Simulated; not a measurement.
# Relaxing random alloy of the tetragonal HfO2 with Si on Hf sites line, x = 0.1562 (96 atoms), part 4 of 4

Aim: bring random alloy of the tetragonal HfO2 with Si on Hf sites line, x = 0.1562 (96 atoms) to a nearby minimum of the energy and see what moves.

Kohn-Sham DFT, PBE, PAW (set soft_2), plane waves.

The cell: 27 Hf, 5 Si and 64 O. The host structure and its lattice constant were typed by rule, without a check against the phase diagram. No spin–orbit coupling is included.

So far. Step 6 (K-mesh 3×3×3): Forces differ from those of the single point at the relaxed geometry by 0.065 meV/Å r.m.s. It took 18 s and 9 cycles; the reference's time can't be set against it, since the two runs asked for unlike analyses. Step 7 (Coarser k-mesh (Γ alone)): Forces differ from those of the single point at the relaxed geometry by 11 meV/Å r.m.s.; the energy by +3.4 meV/atom, the pressure by +0.038 GPa and the gap by +0.0076 eV.

## 8. Functional HSE06

HSE06 mixes in a quarter of exact exchange at short range, which counters self-interaction, at a higher cost.

This step: Kohn-Sham DFT, HSE06, PAW (set soft_2), plane waves.

input.yaml

```yaml
crystal:
  lattice:
    - [10.07755, 0.03322, -0.00983]
    - [0.03322, 10.10152, 0.18676]
    - [-0.01013, 0.19238, 10.67049]
  atoms:
    [... the 96 atom lines of step 5 ...]
kpoints:
  mp_grid: { grid: [1, 1, 1] }
hamiltonian:
  xc: hse06
scf:
  occupations: { method: fermi_dirac, width: 0.025 }
output:
  forces: true
  stress: true
  populations: true
  dos:
    method: { smearing: { sigma: 0.08 } }
    de: 0.05
    projected: { site_lists: { Hf: [Hf], O: [O], Si: [Si] } }
  eigenvalues: true
```

The run is started by

```sh
$ dft run input.yaml --threads 6 --pin off --max-ram 76800MiB --backend cuda --events-out ev --progress --plain --runs-dir out
```

Numbers of over 12 decimals in the logs are rounded to 6 here.

What it wrote:

```text
Warning: output.stress: scf.convergence.dr2_threshold = 1e-7 eV (the SCF's general default) is looser than the 1.6e-9 eV advised for a printed stress (1e-10 eV for each atom of the cell: 96, of which 16 are counted). What an SCF threshold leaves in a stress goes as its square root, and in the free energy as the threshold itself, and one threshold admits the most on a small cell: [...]
Warning: output.stress: scf.exx.energy_threshold = 1e-6 eV is looser than the 1.6e-7 eV advised for a stress under a hybrid functional (1e-8 eV for each atom of the cell: 96, of which 16 are counted). Every SCF of the exchange loop can meet its threshold on dr2 while the loop round them stops early: [...]
exact exchange: scf.exx.singularity resolves to wigner_seitz, which cuts the screened interaction at the faces of the exchange supercell's Wigner-Seitz cell, so that each pair interacts once, at the shortest of its separations (the periodic images that this leaves out come, [...]
[...]
GPU FFT provider: cuFFT
GPU libraries: cuBLAS 13.8.2, cuFFT 12.4.0, cuSOLVER 12.3.4
Crystal: 96 atoms, lattice volume = 1085.866 Å³
Basis set: ecut = 420 eV, 21211 PW (Γ), exchange–correlation on 144×144×144 points (8 copies of the dense FFT grid, shifted against one another)
Bands: 664, of which v1, the nominal top of the filled ones, is band 553 counted from 1 (552 counted from 0)
Symmetry: 1 space group operations
[...]
k-points: 1
[...]
GPU buffer pool allocated for 373248 grid points (all kernels)
[...]
SCF iter   1: F=—  HF=-464125.317331 eV  |F-HF|=—  |Δ(HF+E_count)|=         —  Δρ=3.47e-3  dr2=1.19e-1  ethr=1.77e-3  ⟨swp⟩=6.0  Hψ=3341  notcnv=0  reapply=1
[...]
SCF iter   4: F=—  HF=-464125.339622 eV  |F-HF|=—  |Δ(HF+E_count)|=   3.43e-3  Δρ=5.12e-4  dr2=1.83e-3  ethr=6.52e-7  ⟨swp⟩=6.0  Hψ=1467  notcnv=0  defer=5
SCF iter   5: F=-464125.340201 eV  HF=-464125.340168 eV  |F-HF|=3.36e-5  |Δ(HF+E_count)|=   5.46e-4  Δρ=1.56e-4  dr2=1.55e-4  ethr=1.65e-7  ⟨swp⟩=5.0  Hψ=1455  notcnv=0  defer=4
SCF 1 stopped early in 5 iterations: F = -464125.340201 eV  dr2 = 1.55e-4
[...]
GPU FFT provider: cuFFT
GPU libraries: cuBLAS 13.8.2, cuFFT 12.4.0, cuSOLVER 12.3.4
[...]
GPU buffer pool allocated for 373248 grid points (all kernels)
[...]
Exchange kernel: α = 0.2500, screened, ω = 0.2079 Å⁻¹, Wigner–Seitz truncation, v(0) = 918.4625 eV·Å³, q-mesh 1×1×1, nearest image of the exchange supercell L = 10.08 Å, pair-density grid 50×50×54, without the augmentation charges, whose exchange is taken in its separable form (sized by the pseudopotential files, [...]
Frozen-core exchange: fock
SCF iter   1: F=—  HF=-464131.756355 eV  |F-HF|=—  |Δ(HF+E_count)|=         —  Δρ=1.09e-2  dr2=1.51e0  ethr=1.40e-7  ⟨swp⟩=7.0  Hψ=4318  notcnv=0  reapply=1
[...]
SCF iter   7: F=—  HF=-464130.656937 eV  |F-HF|=—  |Δ(HF+E_count)|=   6.25e-3  Δρ=2.28e-4  dr2=6.07e-4  ethr=1.90e-8  ⟨swp⟩=5.0  Hψ=2373  notcnv=0
SCF iter   8: F=-464130.656720 eV  HF=-464130.656763 eV  |F-HF|=4.25e-5  |Δ(HF+E_count)|=   1.74e-4  Δρ=5.58e-5  dr2=5.48e-5  ethr=1.90e-8  ⟨swp⟩=4.0  Hψ=1707  notcnv=0
SCF 2 stopped early in 8 iterations: F = -464130.656720 eV  dr2 = 5.48e-5
  Residual-converged pass: ⟨swp⟩=4.0  Hψ=2040  notcnv=0  max |occ|·‖R‖ = 5.1e-6 eV (tolerance 6.7e-6 eV)  dr2=5.58e-5  dr2_onsite=2.18e-6  max |Δocc| = 0.0e0
[...]
hybrid outer 1: dexx = +5.579e-1 eV, tail = 1.40e-2 eV
GPU FFT provider: cuFFT
GPU libraries: cuBLAS 13.8.2, cuFFT 12.4.0, cuSOLVER 12.3.4
GPU buffer pool allocated for 373248 grid points (all kernels)
[...]
Frozen-core exchange: fock
SCF iter   1: F=—  HF=-464130.629120 eV  |F-HF|=—  |Δ(HF+E_count)|=         —  Δρ=1.23e-4  dr2=1.09e-4  ethr=6.33e-6  ⟨swp⟩=10.0  Hψ=1370  notcnv=0
[...]
SCF iter   5: F=-464130.629239 eV  HF=-464130.629239 eV  |F-HF|=5.06e-8  |Δ(HF+E_count)|=   2.29e-7  Δρ=5.55e-6  dr2=1.44e-7  ethr=9.95e-11  ⟨swp⟩=4.0  Hψ=1620  notcnv=0
SCF 3 stopped early in 5 iterations: F = -464130.629239 eV  dr2 = 1.44e-7
[...]
hybrid outer 2: dexx = +6.021e-5 eV, tail = 1.77e-6 eV, Δε = 1.02e-2 eV (about 2.94e-4 eV left of the loop's levels), ΔF = 1.24e-2 eV/Å (tail 2.55e-3)
GPU FFT provider: cuFFT
GPU libraries: cuBLAS 13.8.2, cuFFT 12.4.0, cuSOLVER 12.3.4
GPU buffer pool allocated for 373248 grid points (all kernels)
[...]
Frozen-core exchange: fock
SCF iter   1: F=—  HF=-464130.629232 eV  |F-HF|=—  |Δ(HF+E_count)|=         —  Δρ=4.50e-6  dr2=1.25e-7  ethr=8.00e-10  ⟨swp⟩=20.0  Hψ=2553  notcnv=2  reapply=1
[...]
SCF iter   2: F=-464130.629232 eV  HF=-464130.629232 eV  |F-HF|=2.91e-9  |Δ(HF+E_count)|=   3.71e-8  Δρ=9.29e-7  dr2=7.71e-9  ethr=1.85e-11 (applied; sched 1.06e-11)  ⟨swp⟩=4.0  Hψ=1626  notcnv=0
SCF 4 converged in 2 iterations: F = -464130.629232 eV  dr2 = 7.71e-9
[...]
hybrid SCF converged: 3 outer / 15 inner (+5 warm-up), last move |dexx| = 3.26e-8 eV, tail = 2.14e-8 eV
Stability not checked: this state was not tested for a lower state beside it, because the functional holds exact exchange (a hybrid, or Hartree-Fock), whose exchange loop this test does not read (fock_operator; see scf.lower_state_search)
Free energy (F): -464130.629232 eV
Frozen-core exchange: fock
[...]
Internal energy: -464130.629232 eV  (E = F + TS)
E sigma→0 (E₀):  -464130.629232 eV
Fermi energy:    15.020981 eV
[...]
Σ components = -464130.629232   (vs F -464130.629232, Δ=5.82e-11)
--- Forces (eV/Å), atoms counted from 1 ---
  atom   1  Hf     0.04147023     0.03697534    -0.11165863
  atom   2  Si    -0.06230165     0.00023933    -0.07788461
  atom   3  O      0.02094033    -0.00640120     0.05242918
  atom   4  O      0.09890552     0.26947046     0.17664406
[...]
atom  96  O     -0.19539439    -0.14186457    -0.24753543
  max |Σ_I F_I| component: 7.95e-5 eV/Å
--- Stress (GPa, compression-positive) ---
       -6.078006       0.057809       0.021451
        0.057807      -6.058643       0.068149
        0.021451       0.068148      -5.781876
  P = ⅓ Tr σ = -5.9728 GPa (-59.728 kbar)
--- Band table (eV) ---
[...]
--- Löwdin populations: 96 sites ---
  site symbol       q [e]
     0     Hf     24.4384
     1     Si      2.2970
     2      O      6.7206
[...]
95      O      6.7972
  spilling = 0.003587 (of n_electrons = 1106.000000)
```

Run time: 52 s. Hardware: 1 × NVIDIA H100 80GB HBM3 with 6 threads of AMD EPYC 7R13 (Zen 3), shared host; peak memory 5 GiB; 3.6 min of CPU time.

That memory is the host's; the program planned up to 5.4 GiB on the GPU.

The program notes that the exchange threshold is loose for the stress and the SCF threshold is loose for the stress.

Geometry and reference: those of the coarser k-mesh.

Forces differ from the reference by 106 meV/Å r.m.s.; the pressure by -6.0 GPa and the gap by +1.6 eV.

The run gave:

```
free energy                                      : -464130.6292 eV
free energy per atom                             : -4834.6941 eV/atom
SCF cycles                                       : 20
pressure                                         : -5.973 GPa
r.m.s. force component                           : 0.1099 eV/Å
longest force                                    : 0.4501 eV/Å
Fermi energy                                     : 15.02 eV
gap (highest filled to lowest empty level) : 5.89 eV
spilling of the projection                       : 0.003587
```

Length of the force by element and coordination:

```csv
element,coordination,atoms,mean length of the force (eV/Å),spread,least,most
Hf,all,27,0.147,0.0648,0.0259,0.335
Hf,6,4,0.104,0.0474,0.0324,0.164
Hf,7,17,0.154,0.0731,0.0259,0.335
Hf,8,6,0.158,0.0279,0.107,0.19
O,all,64,0.175,0.108,0.0239,0.450
O,2,1,0.450,0,0.450,0.450
O,3,40,0.198,0.110,0.0239,0.408
O,4,23,0.123,0.0683,0.0371,0.327
Si,all,5,0.103,0.0545,0.0579,0.207
Si,4,3,0.0818,0.0176,0.0579,0.0997
Si,5,1,0.207,0,0.207,0.207
Si,6,1,0.0618,0,0.0618,0.0618
```

Löwdin charges by element and coordination (they lack the spilled electrons, 0.041 e an atom on average):

```csv
element,coordination,atoms,mean charge (e),spread,least,most
Hf,all,27,1.60,0.0353,1.52,1.65
Hf,6,4,1.55,0.0232,1.52,1.58
Hf,7,17,1.60,0.0285,1.56,1.65
Hf,8,6,1.63,0.0184,1.60,1.65
O,all,64,-0.744,0.0359,-0.821,-0.649
O,2,1,-0.649,0,-0.649,-0.649
O,3,40,-0.744,0.0393,-0.821,-0.682
O,4,23,-0.750,0.0218,-0.808,-0.723
Si,all,5,1.68,0.0255,1.63,1.70
Si,4,3,1.70,0.0055,1.69,1.70
Si,5,1,1.67,0,1.67,1.67
Si,6,1,1.63,0,1.63,1.63
```

Density of states as counts of states in windows of 1 eV (from the Fermi level), total and the larger projections:

```csv
from (eV),to (eV),total,O p,Hf d
-14,-11,0.0,0.0,0.0
-11,-10,6.0,3.8,0.4
-10,-9,4.0,2.6,0.3
-9,-8,32.6,23.4,5.1
-8,-7,66.9,49.7,12.7
-7,-6,63.3,50.1,9.0
-6,-5,70.0,59.5,7.0
-5,-4,78.7,70.3,5.5
-4,-3,60.0,56.4,2.2
-3,-2,2.5,2.4,0.1
-2,2,0.0,0.0,0.0
2,3,1.7,0.2,1.1
3,4,42.0,3.7,34.6
4,5,62.8,6.4,50.6
```

Between -26 and -14 eV lie 506 more states.

The stored curve holds about 890 of the 1106 electrons; the rest, give or take the few that broadening carries across the Fermi level, lie in deeper levels below its range.

The levels nearest the highest filled one (over half full), pooled over k-points and spins:

```csv
level less the highest filled one (eV),occupation
-0.273,2
-0.237,2
-0.232,2
-0.180,2
-0.0571,2
0,2
5.89,0
6.13,0
6.18,0
6.21,0
6.26,0
6.28,0
```

## 9. Functional r2SCAN (500 eV)

The meta-GGA r2SCAN uses the kinetic energy density as well as the density and its gradient. Besides, the cutoff goes from 420 to 500 eV.

This step: Kohn-Sham DFT, r2SCAN, PAW (set soft_2), plane waves.

input.yaml: that of step 8 with these lines changed.

```diff
@@ -8,5 +8,5 @@
 kpoints:
-  mp_grid: { grid: [1, 1, 1] }
+  mp_grid: { grid: [2, 2, 2] }
 hamiltonian:
-  xc: hse06
+  xc: r2scan
 scf:
```

What it wrote:

```text
[...]
GPU FFT provider: cuFFT
GPU libraries: cuBLAS 13.8.2, cuFFT 12.4.0, cuSOLVER 12.3.4
Crystal: 96 atoms, lattice volume = 1085.866 Å³
Basis set: ecut = 500 eV, 27561 PW (Γ), exchange–correlation on 300×300×320 points (64 copies of the dense FFT grid, shifted against one another)
Bands: 664, of which v1, the nominal top of the filled ones, is band 553 counted from 1 (552 counted from 0)
Symmetry: 1 space group operations
[...]
k-points: 8
[...]
GPU buffer pool allocated for 450000 grid points (all kernels)
[...]
SCF iter   1: F=—  HF=-464551.939348 eV  |F-HF|=—  |Δ(HF+E_count)|=         —  Δρ=1.09e-2  dr2=1.15e0  dr2_τ=6.63e0  ethr=1.77e-3  ⟨swp⟩=6.0  Hψ=18864  notcnv=0  defer=566
[...]
SCF iter   9: F=—  HF=-464553.634026 eV  |F-HF|=—  |Δ(HF+E_count)|=   4.43e-7  Δρ=5.64e-6  dr2=3.14e-7  dr2_τ=2.69e-8  ethr=1.15e-10  ⟨swp⟩=3.0  Hψ=9690  notcnv=0  defer=832
SCF iter  10: F=-464553.634026 eV  HF=-464553.634026 eV  |F-HF|=1.80e-9  |Δ(HF+E_count)|=   7.29e-8  Δρ=1.38e-6  dr2=2.20e-8  dr2_τ=4.03e-9  ethr=9.04e-12  ⟨swp⟩=11.1  Hψ=24203  notcnv=0
SCF 1 converged in 10 iterations: F = -464553.634026 eV  dr2 = 2.20e-8
[...]
SCF converged after 10 iterations
Free energy (F): -464553.634026 eV
[...]
Internal energy: -464553.634026 eV  (E = F + TS)
E sigma→0 (E₀):  -464553.634026 eV
Fermi energy:    15.187127 eV
[...]
Σ components = -464553.634026   (vs F -464553.634026, Δ=0.00e0)
--- Forces (eV/Å), atoms counted from 1 ---
  atom   1  Hf     0.03141489     0.01854923    -0.03869832
  atom   2  Si    -0.01652612    -0.00749923    -0.06787268
  atom   3  O     -0.00753788     0.00495505     0.05920858
  atom   4  O      0.09673560     0.20910653     0.16147537
[...]
atom  96  O     -0.13316275    -0.10681791    -0.21330639
  max |Σ_I F_I| component: 8.10e-5 eV/Å
--- Stress (GPa, compression-positive) ---
       -6.003882       0.024008       0.006154
        0.024009      -5.982999      -0.007750
        0.006154      -0.007750      -5.733913
  P = ⅓ Tr σ = -5.9069 GPa (-59.069 kbar)
--- Band table (eV; the first three rows and the last of 8) ---
[...]
--- Löwdin populations: 96 sites ---
  site symbol       q [e]
     0     Hf     24.4948
     1     Si      2.2838
     2      O      6.6953
[...]
95      O      6.7970
  spilling = 0.003379 (of n_electrons = 1106.000000)
```

The job ended after 14 s (1 × NVIDIA H100 80GB HBM3 with 6 threads; peak memory 3.4 GiB).

That memory is the host's; the program planned up to 21.5 GiB on the GPU.

Geometry and reference: those of the single point at the relaxed geometry.

Forces differ from those of the single point at the relaxed geometry by 79 meV/Å r.m.s.; the pressure by -5.9 GPa and the gap by +0.52 eV. It took 14 s and 10 cycles; the reference's time can't be set against it, since the two runs asked for unlike analyses.

## 10. Functional PBEsol

PBEsol restores the gradient expansion of exchange for slowly varying densities and usually gives shorter bonds in solids than PBE.

This step: Kohn-Sham DFT, PBEsol, PAW (set soft_2), plane waves.

input.yaml: that of step 9 with these lines changed.

```diff
@@ -10,3 +10,3 @@
 hamiltonian:
-  xc: r2scan
+  xc: pbesol
 scf:
```

What it wrote:

```text
[...]
GPU FFT provider: cuFFT
GPU libraries: cuBLAS 13.8.2, cuFFT 12.4.0, cuSOLVER 12.3.4
Crystal: 96 atoms, lattice volume = 1085.866 Å³
Basis set: ecut = 420 eV, 21211 PW (Γ), exchange–correlation on 144×144×144 points (8 copies of the dense FFT grid, shifted against one another)
Bands: 664, of which v1, the nominal top of the filled ones, is band 553 counted from 1 (552 counted from 0)
Symmetry: 1 space group operations
[...]
k-points: 8
[...]
GPU buffer pool allocated for 373248 grid points (all kernels)
[...]
SCF iter   1: F=—  HF=-460306.686405 eV  |F-HF|=—  |Δ(HF+E_count)|=         —  Δρ=1.80e-2  dr2=2.97e0  ethr=1.77e-3  ⟨swp⟩=6.0  Hψ=18018  notcnv=0  defer=561
[...]
SCF iter   9: F=—  HF=-460305.960570 eV  |F-HF|=—  |Δ(HF+E_count)|=   2.50e-7  Δρ=6.01e-6  dr2=3.54e-7  ethr=9.64e-11  ⟨swp⟩=3.0  Hψ=9406  notcnv=0  defer=834
SCF iter  10: F=-460305.960570 eV  HF=-460305.960570 eV  |F-HF|=4.19e-9  |Δ(HF+E_count)|=   4.79e-8  Δρ=1.90e-6  dr2=4.05e-8  ethr=9.04e-12  ⟨swp⟩=9.2  Hψ=25027  notcnv=0
SCF 1 converged in 10 iterations: F = -460305.960570 eV  dr2 = 4.05e-8
[...]
SCF converged after 10 iterations
Free energy (F): -460305.960570 eV
[...]
Internal energy: -460305.960570 eV  (E = F + TS)
E sigma→0 (E₀):  -460305.960570 eV
Fermi energy:    15.112246 eV
[...]
Σ components = -460305.960570   (vs F -460305.960570, Δ=0.00e0)
--- Forces (eV/Å), atoms counted from 1 ---
  atom   1  Hf     0.00846583     0.03092366    -0.03794264
  atom   2  Si    -0.01457542    -0.00616775     0.00320304
  atom   3  O      0.03229494    -0.00175779     0.01546626
  atom   4  O     -0.11509667    -0.00910368    -0.02081521
[...]
atom  96  O     -0.03808056    -0.00276075    -0.02240951
  max |Σ_I F_I| component: 5.76e-5 eV/Å
--- Stress (GPa, compression-positive) ---
       -6.955558       0.007694       0.020960
        0.007693      -6.996561       0.106578
        0.020960       0.106578      -6.932082
  P = ⅓ Tr σ = -6.9614 GPa (-69.614 kbar)
--- Band table (eV; the first three rows and the last of 8) ---
[...]
--- Löwdin populations: 96 sites ---
  site symbol       q [e]
     0     Hf     24.6238
     1     Si      2.3822
     2      O      6.6325
[...]
95      O      6.7400
  spilling = 0.003364 (of n_electrons = 1106.000000)
```

It took 8.8 s on 1 × NVIDIA H100 80GB HBM3 with 6 threads; peak memory 2.9 GiB.

That memory is the host's; the program planned up to 19.7 GiB on the GPU.

Geometry and reference: those of the single point at the relaxed geometry.

Forces differ from those of the single point at the relaxed geometry by 48 meV/Å r.m.s.; the pressure by -7.0 GPa and the gap by -0.087 eV.

## 11. What each setting buys

Differences are against the single point at the relaxed geometry (Kohn-Sham DFT, PBE, PAW (set soft_2), plane waves), whose r.m.s. force component is 0.0042 eV/Å. Energies are set beside the reference only for runs with its functional, potentials and electron count. Times are for 1 × NVIDIA H100 80GB HBM3 with 6 threads of AMD EPYC 7R13 (Zen 3), shared host. The reference's time includes grids, which some other runs skip.

```csv
run,"Δ force, r.m.s. (meV/Å)",Δ energy (meV/atom),Δ pressure (GPa),Δ gap (eV),cycles,time,host memory (GiB),planned on the GPU (GiB)
reference,-,-,-,-,9,9.7 s,2.9,20
k-mesh 3×3×3,0.065,-0.0286,-6.0e-4,0.0025,9,18 s,2.9,31
coarser k-mesh (Γ alone),10.5,3.38,0.0383,0.0076,9,3.5 s,1.2,4.5
functional r2SCAN (500 eV),79.5,-,-5.91,0.519,10,14 s,3.4,22
functional PBEsol,47.8,-,-6.97,-0.0872,10,8.8 s,2.9,20
```

## 12. What came out

| Property | Result |
| --- | --- |
| energy change in the relaxation | -200.4 meV/atom |
| r.m.s. displacement | 0.416 Å |
| largest displacement | 0.877 Å |
| free energy per atom | -4834.6410 eV/atom |
| density | 9.15 g/cm³ |
| pressure | 0.004649 GPa |
| r.m.s. force component | 0.0042 eV/Å |
| gap (highest filled to lowest empty level) | 4.246 eV |
| wall time of the 8 DFT runs | 3.4 min |

**Reading.** Relaxation lowers the energy by 200 meV/atom and moves atoms by 0.42 Å r.m.s.; the r.m.s. force component goes from 0.86 to 0.0042 eV/Å. Displacements are taken in the final cell, so they leave out its strain. By the final cutoffs 26 of 236 bonded pairs parted and 4 joined. The cell grew by 4.1 % in volume. First to last step the energy falls by 19.243 eV, across changes of basis; the largest move, 0.88 Å, is that of O83. The O-Si bonds change most in mean length: from 2.053 Å (spread 0.028) to 1.749 Å (spread 0.086), and their number from 20 to 23. Counting bonds as in the table, 63 % of Hf atoms have 7, 62 % of O atoms have 3 and 60 % of Si atoms have 4 bonded neighbours. The highest filled and lowest empty levels differ by 4.25 eV (on the run's k-points); a semilocal functional tends to put such gaps too low.

Among the changes of functional, dispersion, potentials or spin set against this reference, functional r2SCAN (500 eV) moves the forces most, by 79 meV/Å r.m.s.

[Logs are printed without paths, hosts, clocks, repeated set-up lines and the standing remarks that a program may print on its own settings, such as how far it seeks lower states.]

[Hosts, paths, dates, database ids (printed as entryN), source tags and the programs' standing remarks are cut or masked in the printed files.]
